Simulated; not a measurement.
## Fluorite-type ZrO2, displaced supercell (96 atoms): from LDA to hybrid functionals

The cell holds 96 atoms: 32 Zr and 64 O. Cell: a = 10.140 Å, b = 10.140 Å, c = 10.140 Å, α = 90.0°, β = 90.0°, γ = 90.0°. It derives from ZrO2 (fluorite-type), repeated 2×2×2. fluorite-type ZrO2 (a = 5.07 A), 2 x 2 x 2 conventional cells; every coordinate displaced by a Gaussian of 0.09 A.

```yaml
method: Kohn-Sham DFT, PBE, PAW (set soft_2), plane waves (and 6 further levels or steps)
program: unnamed code
settings_of_one_run: cutoff 420 eV, 1×1×1 k-mesh, Fermi-Dirac occupations, smearing width 0.025 eV, threads 4, repeats 1×1×1, PAW set soft 2
cost: 8 runs, 21 min in all on 4 threads of Arm Neoverse V2, shared host (the runs of this entry)
notes: One k-point samples the zone, so gaps and level spacings can miss the band edges. The geometry was built by rule, was displaced at random and isn’t relaxed at this level: its force components are 1.6 eV/Å r.m.s.
free_energy_per_atom: -1774.4047 eV/atom
density: 6.28 g/cm³
pressure: 15.73 GPa
r_m_s_force_component: 1.629 eV/Å
spacing_of_highest_filled_and_lowest_empty_level: 2.63 eV
wall_time_of_the_8_dft_runs: 21 min
```

In order of size, the gap is 2.53 eV (LDA), 2.57 eV (PBEsol), 2.63 eV (PBE), 3.01 eV (r2SCAN), 4.06 eV (HSE06), 4.41 eV (B3LYP) and 4.82 eV (PBE0). Among the changes of functional, dispersion, potentials or spin set against this reference, functional B3LYP moves the forces most, by 139 meV/Å r.m.s. (8.5 %).

[Logs are printed without paths, hosts, clocks, repeated set-up lines and the standing remarks that a program may print on its own settings, such as how far it seeks lower states.]

[Hosts, paths, dates, database ids (printed as entryN), source tags and the programs' standing remarks are cut or masked in the printed files.]
